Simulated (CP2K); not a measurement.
# Inner-shell spectrum of formic acid monohydrate

Where do the core excitations of formic acid monohydrate lie (O K and C K edges), and which settings decide that?

Method: linear-response TDDFT with core-valence separation, all-electron GAPW, in CP2K 2026.2.

Most raw output is cut from this account.

## (1) Starting point

Bond lengths: O1–C2 1.343 Å, C2–O3 1.220 Å, O1–H5 0.996 Å, C2–H6 1.100 Å, O4–H7 0.982 Å, O4–H8 0.973 Å. Angles: O1–C2–O3 123.0°, O1–C2–H6 111.0°, O3–C2–H6 126.0°, C2–O1–H5 106.2°, H7–O4–H8 102.1°.

## (2) Relaxing the start structure

The start structure is a rough guess, built from the bonding pattern.

Input file run.inp:

```
&GLOBAL
  PROJECT mol
  RUN_TYPE GEO_OPT
  PRINT_LEVEL LOW
  PREFERRED_DIAG_LIBRARY SCALAPACK
&END GLOBAL
&MOTION
  &GEO_OPT
    OPTIMIZER BFGS
    MAX_ITER 160
    MAX_FORCE 1.0E-3
    RMS_FORCE 6.0E-4
    MAX_DR 2.0E-2
    RMS_DR 1.0E-2
  &END GEO_OPT
&END MOTION
&FORCE_EVAL
  &DFT
    BASIS_SET_FILE_NAME BASIS_MOLOPT_UZH
    POTENTIAL_FILE_NAME POTENTIAL_UZH
    CHARGE 0
    &MGRID
      CUTOFF 320
      REL_CUTOFF 40
    &END MGRID
    &SCF
      EPS_SCF 1.0E-6
      MAX_SCF 60
    &END SCF
    &XC
      &XC_FUNCTIONAL PBE
      &END XC_FUNCTIONAL
    &END XC
  &END DFT
  &SUBSYS
    &CELL
      ABC 12 12 12
      PERIODIC XYZ
    &END CELL
    &TOPOLOGY
      &CENTER_COORDINATES
      &END CENTER_COORDINATES
    &END TOPOLOGY
    &COORD
      O     0.156500   -0.622400    1.204300
      C     0.157500   -1.431200    0.131800
      O     0.027700   -1.020700   -1.009200
      O    -0.178300    1.618100   -0.152400
      H     0.034400    0.302300    0.854800
      H     0.288600   -2.481700    0.430700
      H    -0.189800    1.105400   -0.990300
      H    -0.296600    2.530200   -0.469600
    &END COORD
    &KIND O
      BASIS_SET TZV2P-MOLOPT-PBE-GTH-q6
      POTENTIAL GTH-PBE-q6
    &END KIND
    &KIND C
      BASIS_SET TZV2P-MOLOPT-PBE-GTH-q4
      POTENTIAL GTH-PBE-q4
    &END KIND
    &KIND H
      BASIS_SET TZV2P-MOLOPT-PBE-GTH-q1
      POTENTIAL GTH-PBE-q1
    &END KIND
  &END SUBSYS
&END FORCE_EVAL
```

Run with:

```console
$ OMP_NUM_THREADS=2 cp2k.psmp -i run.inp -o run.out
```

Wall time 4.2 min (2 threads of Arm Neoverse V1, shared host); peak memory 1 GiB.

The optimisation converged. Bond lengths (Å): O1–C2 1.338, C2–O3 1.223, O–H 0.970 to 1.000, C–H 1.104.

## (3) O K edge, PBEh(45%), aug-cc-pVDZ

These atoms are excited: O1 (bonded to C and H, gives 1 H bond), O3 (bonded to C, takes 1 H bond) and O4 (bonded to 2 H, gives 1 H bond, takes 1).

Input file run.inp:

```
&GLOBAL
  PROJECT mol
  RUN_TYPE ENERGY
  PRINT_LEVEL LOW
  PREFERRED_DIAG_LIBRARY SCALAPACK
&END GLOBAL
&FORCE_EVAL
  &DFT
    BASIS_SET_FILE_NAME EMSL_BASIS_SETS
    POTENTIAL_FILE_NAME POTENTIAL
    AUTO_BASIS RI_XAS MEDIUM
    CHARGE 0
    &MGRID
      CUTOFF 300
      REL_CUTOFF 50
      NGRIDS 5
    &END MGRID
    &QS
      METHOD GAPW
    &END QS
    &POISSON
      PERIODIC NONE
      PSOLVER WAVELET
    &END POISSON
    &SCF
      SCF_GUESS ATOMIC
      EPS_SCF 1.0E-07
      MAX_SCF 60
    &END SCF
    &XC
      &XC_FUNCTIONAL
        &HYB_GGA_XC_PBEH
          _BETA 0.45
        &END HYB_GGA_XC_PBEH
      &END XC_FUNCTIONAL
      &HF
        FRACTION 0.45
        &MEMORY
          MAX_MEMORY 4800
        &END MEMORY
      &END HF
    &END XC
    &XAS_TDP
      &DONOR_STATES
        DEFINE_EXCITED BY_INDEX
        ATOM_LIST 1 3 4
        STATE_TYPES 1s 1s 1s
        N_SEARCH 4
        LOCALIZE
      &END DONOR_STATES
      TAMM_DANCOFF T
      N_EXCITED 24
      GRID O 150 200
      &KERNEL
        RI_REGION 3
        &XC_FUNCTIONAL
          &HYB_GGA_XC_PBEH
            _BETA 0.45
          &END HYB_GGA_XC_PBEH
        &END XC_FUNCTIONAL
        &EXACT_EXCHANGE
          FRACTION 0.45
        &END EXACT_EXCHANGE
      &END KERNEL
    &END XAS_TDP
    &LOCALIZE
    &END LOCALIZE
  &END DFT
  &SUBSYS
    &CELL
      ABC 14 14 14
      PERIODIC NONE
    &END CELL
    &TOPOLOGY
      &CENTER_COORDINATES
      &END CENTER_COORDINATES
    &END TOPOLOGY
    &COORD
      O     0.136023   -0.643003    1.232063
      C     0.153620   -1.406383    0.133492
      O     0.046315   -1.004231   -1.016701
      O    -0.128832    1.656525   -0.201097
      H     0.018917    0.307923    0.945822
      H     0.279747   -2.471168    0.398515
      H    -0.137536    1.026379   -0.953582
      H    -0.368255    2.533959   -0.538511
    &END COORD
    &KIND O
      BASIS_SET aug-cc-pVDZ
      POTENTIAL ALL
    &END KIND
    &KIND C
      BASIS_SET aug-cc-pVDZ
      POTENTIAL ALL
    &END KIND
    &KIND H
      BASIS_SET aug-cc-pVDZ
      POTENTIAL ALL
    &END KIND
  &END SUBSYS
&END FORCE_EVAL
```

It took 71 s on 2 threads; peak memory 1.6 GiB; 1.9 min of CPU time.

128 basis functions. The leading line of an atom is its first one with 35 % of the strongest within 2.5 eV of its lowest line over the strength cut. The first lines with a strength over 0.0015, states within 0.01 eV together:

| atom | energy (eV) | states | strength, one atom |
| --- | --- | --- | --- |
| O1 (bonded to C and H, gives 1 H bond) | 530.20 | 1 | 0.0201 |
|  | 532.38 | 1 | 0.0074 |
|  | 533.17 | 1 | 0.0023 |
|  | 534.18 | 1 | 0.0070 |
|  | 534.79 | 1 | 0.0235 |
|  | 534.87 | 1 | 0.0061 |
|  | 535.14 | 1 | 0.0090 |
| O3 (bonded to C, takes 1 H bond) | 527.56 | 1 | 0.0387 |
|  | 531.38 | 1 | 0.0020 |
|  | 532.61 | 1 | 0.0018 |
|  | 532.92 | 1 | 0.0020 |
|  | 533.50 | 1 | 0.0044 |
|  | 534.19 | 1 | 0.0031 |
|  | 534.75 | 1 | 0.0051 |
| O4 (bonded to 2 H, gives 1 H bond, takes 1) | 530.18 | 1 | 0.0141 |
|  | 532.09 | 1 | 0.0258 |
|  | 532.55 | 1 | 0.0076 |
|  | 533.39 | 1 | 0.0116 |
|  | 533.95 | 1 | 0.0039 |
|  | 534.29 | 1 | 0.0061 |
|  | 534.54 | 1 | 0.0059 |

On this uncorrected scale the thresholds (GW2X ionisation energy less its shift, from the run below) lie at O1 534.4, O3 533.2 and O4 533.6 eV; lines above them are discretised continuum.

Broadened with Gaussians of full width 0.5 eV, alike atoms added (oscillator strength per eV; rows of zeros left out):

| E (eV) | sum | O1 | O3 | O4 |
| --- | --- | --- | --- | --- |
| 527.00 | 0.002 | 0.000 | 0.002 | 0.000 |
| 527.25 | 0.025 | 0.000 | 0.025 | 0.000 |
| 527.50 | 0.070 | 0.000 | 0.070 | 0.000 |
| 527.75 | 0.048 | 0.000 | 0.048 | 0.000 |
| 528.00 | 0.009 | 0.000 | 0.009 | 0.000 |
| 529.75 | 0.007 | 0.004 | 0.000 | 0.003 |
| 530.00 | 0.042 | 0.024 | 0.000 | 0.018 |
| 530.25 | 0.062 | 0.037 | 0.000 | 0.025 |
| 530.50 | 0.023 | 0.014 | 0.000 | 0.009 |
| 530.75 | 0.002 | 0.001 | 0.000 | 0.001 |
| 531.00 | 0.001 | 0.000 | 0.001 | 0.000 |
| 531.25 | 0.003 | 0.000 | 0.003 | 0.000 |
| 531.50 | 0.004 | 0.000 | 0.003 | 0.001 |
| 531.75 | 0.016 | 0.000 | 0.001 | 0.014 |
| 532.00 | 0.050 | 0.003 | 0.001 | 0.047 |
| 532.25 | 0.055 | 0.011 | 0.001 | 0.043 |
| 532.50 | 0.037 | 0.012 | 0.004 | 0.022 |
| 532.75 | 0.020 | 0.004 | 0.006 | 0.010 |
| 533.00 | 0.016 | 0.003 | 0.006 | 0.007 |
| 533.25 | 0.030 | 0.004 | 0.006 | 0.020 |
| 533.50 | 0.031 | 0.002 | 0.009 | 0.020 |
| 533.75 | 0.018 | 0.003 | 0.005 | 0.011 |
| 534.00 | 0.027 | 0.010 | 0.004 | 0.013 |
| 534.25 | 0.042 | 0.017 | 0.006 | 0.019 |
| 534.50 | 0.056 | 0.026 | 0.007 | 0.023 |
| 534.75 | 0.090 | 0.057 | 0.011 | 0.021 |
| 535.00 | 0.076 | 0.050 | 0.011 | 0.015 |
| 535.25 | 0.045 | 0.021 | 0.009 | 0.014 |
| 535.50 | 0.028 | 0.005 | 0.008 | 0.015 |
| 535.75 | 0.022 | 0.005 | 0.011 | 0.006 |
| 536.00 | 0.041 | 0.014 | 0.024 | 0.003 |
| 536.25 | 0.047 | 0.018 | 0.027 | 0.003 |
| 536.50 | 0.025 | 0.010 | 0.013 | 0.002 |
| 536.75 | 0.017 | 0.010 | 0.006 | 0.001 |
| 537.00 | 0.032 | 0.022 | 0.010 | 0.000 |
| 537.25 | 0.040 | 0.029 | 0.011 | 0.000 |
| 537.50 | 0.032 | 0.015 | 0.016 | 0.001 |
| 537.75 | 0.029 | 0.008 | 0.020 | 0.002 |
| 538.00 | 0.029 | 0.011 | 0.016 | 0.003 |
| 538.25 | 0.026 | 0.014 | 0.009 | 0.003 |
| 538.50 | 0.013 | 0.009 | 0.002 | 0.002 |
| 538.75 | 0.006 | 0.004 | 0.001 | 0.001 |
| 539.00 | 0.008 | 0.005 | 0.001 | 0.002 |

## (4) GW2X correction, O K edge

Changed: GW2X switched on. The orbitals of the earlier run with this functional and basis are copied in, so most of the SCF is skipped.

Changes to run.inp since step 3:

```diff
@@ -25,3 +25,3 @@
     &SCF
-      SCF_GUESS ATOMIC
+      SCF_GUESS RESTART
       EPS_SCF 1.0E-07
@@ -64,2 +64,4 @@
       &END KERNEL
+      &GW2X
+      &END GW2X
     &END XAS_TDP
```

Elapsed: 23 s, on 2 threads; peak memory 1.6 GiB; 37 s of CPU time.

The closing ENERGY line (-264.835 Ha) differs from the SCF total energy (-265.966 Ha); it is printed after the GW2X step and isn't used here.

Against PBEh(45%) in aug-cc-pVDZ, the leading lines move by +5.31 eV (O1, to 535.51), +4.94 eV (O3, to 532.50) and +5.92 eV (O4, to 536.10).

| atom | GW2X shift (eV) | core ionisation energy (eV) | leading line (eV) | term value (eV) |
| --- | --- | --- | --- | --- |
| O1 | 5.30 | 539.75 | 535.51 | 4.24 |
| O3 | 4.95 | 538.19 | 532.50 | 5.69 |
| O4 | 5.92 | 539.53 | 536.10 | 3.43 |

## (5) C K edge, PBEh(45%), aug-cc-pVDZ

These atoms are excited: C2 (bonded to 2 O and H).

Changes to run.inp since step 4:

```diff
@@ -45,4 +45,4 @@
         DEFINE_EXCITED BY_INDEX
-        ATOM_LIST 1 3 4
-        STATE_TYPES 1s 1s 1s
+        ATOM_LIST 2
+        STATE_TYPES 1s
         N_SEARCH 4
@@ -52,3 +52,3 @@
       N_EXCITED 24
-      GRID O 150 200
+      GRID C 150 200
       &KERNEL
@@ -64,4 +64,2 @@
       &END KERNEL
-      &GW2X
-      &END GW2X
     &END XAS_TDP
```

Wall time 14 s (2 threads); peak memory 1.6 GiB; 22 s of CPU time.

128 basis functions. The leading line of an atom is its first one with 35 % of the strongest within 2.5 eV of its lowest line over the strength cut. The first lines with a strength over 0.0015, states within 0.01 eV together:

| atom | energy (eV) | states | strength, one atom |
| --- | --- | --- | --- |
| C2 (bonded to 2 O and H) | 283.26 | 1 | 0.0768 |
|  | 288.00 | 1 | 0.0179 |
|  | 289.34 | 1 | 0.0046 |
|  | 289.59 | 1 | 0.0045 |
|  | 290.76 | 1 | 0.0053 |
|  | 290.93 | 1 | 0.0131 |
|  | 291.69 | 1 | 0.0287 |

On this uncorrected scale the thresholds (GW2X ionisation energy less its shift, from the run below) lie at C2 290.0 eV; lines above them are discretised continuum.

Broadened with Gaussians of full width 0.5 eV, alike atoms added (oscillator strength per eV; rows of zeros left out):

| E (eV) | sum |
| --- | --- |
| 282.75 | 0.008 |
| 283.00 | 0.067 |
| 283.25 | 0.143 |
| 283.50 | 0.078 |
| 283.75 | 0.011 |
| 287.50 | 0.002 |
| 287.75 | 0.017 |
| 288.00 | 0.034 |
| 288.25 | 0.017 |
| 288.50 | 0.003 |
| 288.75 | 0.001 |
| 289.00 | 0.003 |
| 289.25 | 0.011 |
| 289.50 | 0.015 |
| 289.75 | 0.009 |
| 290.00 | 0.002 |
| 290.25 | 0.001 |
| 290.50 | 0.008 |
| 290.75 | 0.027 |
| 291.00 | 0.029 |
| 291.25 | 0.015 |
| 291.50 | 0.037 |
| 291.75 | 0.052 |
| 292.00 | 0.021 |
| 292.25 | 0.005 |
| 292.50 | 0.005 |
| 292.75 | 0.005 |
| 293.00 | 0.004 |
| 293.25 | 0.004 |
| 293.50 | 0.012 |
| 293.75 | 0.033 |
| 294.00 | 0.038 |
| 294.25 | 0.020 |
| 294.50 | 0.010 |
| 294.75 | 0.011 |
| 295.00 | 0.016 |
| 295.25 | 0.011 |
| 295.50 | 0.009 |

## (6) GW2X correction, C K edge

Changed: GW2X switched on. The orbitals of the earlier run with this functional and basis are copied in, so most of the SCF is skipped.

Changes to run.inp since step 5:

```diff
@@ -64,2 +64,4 @@
       &END KERNEL
+      &GW2X
+      &END GW2X
     &END XAS_TDP
```

Elapsed: 16 s, on 2 threads; peak memory 1.6 GiB.

The closing ENERGY line (-264.835 Ha) differs from the SCF total energy (-265.966 Ha); it is printed after the GW2X step and isn't used here.

Against PBEh(45%) in aug-cc-pVDZ, the leading line moves by +7.27 eV, to 290.53 eV.

| atom | GW2X shift (eV) | core ionisation energy (eV) | leading line (eV) | term value (eV) |
| --- | --- | --- | --- | --- |
| C2 | 7.27 | 297.29 | 290.53 | 6.76 |

## (7) Another functional, O K edge

Changed: functional from PBEh(45%) to PBE0.

Changes to run.inp since step 3:

```diff
@@ -32,3 +32,2 @@
         &HYB_GGA_XC_PBEH
-          _BETA 0.45
         &END HYB_GGA_XC_PBEH
@@ -36,3 +35,3 @@
       &HF
-        FRACTION 0.45
+        FRACTION 0.25
         &MEMORY
@@ -57,3 +56,2 @@
           &HYB_GGA_XC_PBEH
-            _BETA 0.45
           &END HYB_GGA_XC_PBEH
@@ -61,3 +59,3 @@
         &EXACT_EXCHANGE
-          FRACTION 0.45
+          FRACTION 0.25
         &END EXACT_EXCHANGE
```

It took 64 s on 2 threads; peak memory 1.7 GiB; 1.8 min of CPU time.

Against PBEh(45%) in aug-cc-pVDZ, the leading lines move by -8.55 eV (O1, to 521.65), -7.78 eV (O3, to 519.78) and -8.47 eV (O4, to 521.71); the strength of O1's goes from 0.0201 to 0.0163. The next line of O1 over the strength cut lies 1.59 eV higher, against 2.18.

## (8) Another basis, O K edge

Changed: basis from aug-cc-pVDZ to 6-311G**.

Changes to run.inp since step 3:

```diff
@@ -88,3 +88,3 @@
     &KIND O
-      BASIS_SET aug-cc-pVDZ
+      BASIS_SET 6-311G**
       POTENTIAL ALL
@@ -92,3 +92,3 @@
     &KIND C
-      BASIS_SET aug-cc-pVDZ
+      BASIS_SET 6-311G**
       POTENTIAL ALL
@@ -96,3 +96,3 @@
     &KIND H
-      BASIS_SET aug-cc-pVDZ
+      BASIS_SET 6-311G**
       POTENTIAL ALL
```

The job ended after 48 s (2 threads; peak memory 1.5 GiB; 75 s of CPU time).

Against PBEh(45%) in aug-cc-pVDZ, the leading lines move by -0.47 eV (O1, to 529.73), -0.58 eV (O3, to 526.98) and -0.45 eV (O4, to 529.73). The next line of O1 over the strength cut lies 2.75 eV higher, against 2.18.

| atom | energy (eV) | states | strength, one atom |
| --- | --- | --- | --- |
| O1 (bonded to C and H, gives 1 H bond) | 529.73 | 1 | 0.0208 |
|  | 532.48 | 1 | 0.0183 |
|  | 533.74 | 1 | 0.0142 |
|  | 534.58 | 1 | 0.0019 |
| O3 (bonded to C, takes 1 H bond) | 526.98 | 1 | 0.0407 |
|  | 532.01 | 1 | 0.0049 |
|  | 532.77 | 1 | 0.0041 |
|  | 534.40 | 1 | 0.0084 |
| O4 (bonded to 2 H, gives 1 H bond, takes 1) | 529.73 | 1 | 0.0181 |
|  | 531.73 | 1 | 0.0397 |
|  | 533.48 | 1 | 0.0144 |
|  | 537.74 | 1 | 0.0028 |

## (9) Another functional, C K edge

Changed: functional from PBEh(45%) to PBEh(60%).

Changes to run.inp since step 5:

```diff
@@ -25,3 +25,3 @@
     &SCF
-      SCF_GUESS RESTART
+      SCF_GUESS ATOMIC
       EPS_SCF 1.0E-07
@@ -32,3 +32,3 @@
         &HYB_GGA_XC_PBEH
-          _BETA 0.45
+          _BETA 0.60
         &END HYB_GGA_XC_PBEH
@@ -36,3 +36,3 @@
       &HF
-        FRACTION 0.45
+        FRACTION 0.6
         &MEMORY
@@ -57,3 +57,3 @@
           &HYB_GGA_XC_PBEH
-            _BETA 0.45
+            _BETA 0.60
           &END HYB_GGA_XC_PBEH
@@ -61,3 +61,3 @@
         &EXACT_EXCHANGE
-          FRACTION 0.45
+          FRACTION 0.6
         &END EXACT_EXCHANGE
```

Elapsed: 59 s, on 2 threads; peak memory 1.7 GiB.

Against PBEh(45%) in aug-cc-pVDZ, the leading line moves by +3.54 eV, to 286.80 eV; the strength of C2's goes from 0.0768 to 0.0853. The next line of C2 over the strength cut lies 5.87 eV higher, against 4.74.

## (10) Another basis, C K edge

Changed: basis from aug-cc-pVDZ to 6-311G**. The orbitals of the earlier run with this functional and basis are copied in, so most of the SCF is skipped.

Changes to run.inp since step 5:

```diff
@@ -88,3 +88,3 @@
     &KIND O
-      BASIS_SET aug-cc-pVDZ
+      BASIS_SET 6-311G**
       POTENTIAL ALL
@@ -92,3 +92,3 @@
     &KIND C
-      BASIS_SET aug-cc-pVDZ
+      BASIS_SET 6-311G**
       POTENTIAL ALL
@@ -96,3 +96,3 @@
     &KIND H
-      BASIS_SET aug-cc-pVDZ
+      BASIS_SET 6-311G**
       POTENTIAL ALL
```

Run time: 8.8 s. Hardware: 2 threads; peak memory 1.5 GiB.

Against PBEh(45%) in aug-cc-pVDZ, the leading line moves by -0.20 eV, to 283.06 eV. The next line of C2 over the strength cut lies 5.21 eV higher, against 4.74.

| atom | energy (eV) | states | strength, one atom |
| --- | --- | --- | --- |
| C2 (bonded to 2 O and H) | 283.06 | 1 | 0.0793 |
|  | 288.27 | 1 | 0.0280 |
|  | 289.47 | 1 | 0.0033 |
|  | 290.48 | 1 | 0.0270 |

## (11) The O K edge level by level

| level | exact exchange (%) | O1 (eV) | O3 (eV) | O4 (eV) |
| --- | --- | --- | --- | --- |
| PBE0 | 25 | 521.65 | 519.78 | 521.71 |
| PBEh(45%) | 45 | 530.20 | 527.56 | 530.18 |
| PBEh(45%) + GW2X | 45 | 535.51 | 532.50 | 536.10 |

Leading lines.

## (12) The C K edge level by level

| level | exact exchange (%) | C2 (eV) |
| --- | --- | --- |
| PBEh(45%) | 45 | 283.26 |
| PBEh(60%) | 60 | 286.80 |
| PBEh(45%) + GW2X | 45 | 290.53 |

Leading lines.

## (13) Summary of results

```yaml
o_1s_ionisation_energy_pbeh_45_gw2x: O1 539.75, O3 538.19 and O4 539.53 eV
c_1s_ionisation_energy_pbeh_45_gw2x: C2 297.29 eV
o_k_edge_leading_lines_pbeh_45_gw2x: O1 535.51 eV, O3 532.50 eV and O4 536.10 eV
c_k_edge_leading_lines_pbeh_45_gw2x: C2 290.53 eV
```

In words: At the O K edge the leading line of O1 moves from 521.6 eV (PBE0) to 530.2 eV (PBEh(45%)); with GW2X it lies at 535.5 eV (PBEh(45%)). At PBEh(45%) + GW2X the leading lines run from O3 (bonded to C, takes 1 H bond) to O4 (bonded to 2 H, gives 1 H bond, takes 1) over 3.60 eV. At the C K edge the leading line of C2 moves from 283.3 eV (PBEh(45%)) to 286.8 eV (PBEh(60%)); with GW2X it lies at 290.5 eV (PBEh(45%)). Lines are vertical, at one geometry, with no vibrational structure. GW2X ionisation energies and lines can be off by 1 to 2 eV either way, and a good line position may hide errors that cancel. These values hold no scalar relativity, about 0.4 eV for O 1s. Rydberg lines, and the discretised continuum above threshold, depend on the basis and the box. This is one low-energy arrangement of the cluster, relaxed without a dispersion correction; others exist.

[Logs are printed without paths, hosts, clocks, repeated set-up lines and the standing remarks that a program may print on its own settings, such as how far it seeks lower states.]

[Hosts, paths, dates, database ids (printed as entryN), source tags and the programs' standing remarks are cut or masked in the printed files.]
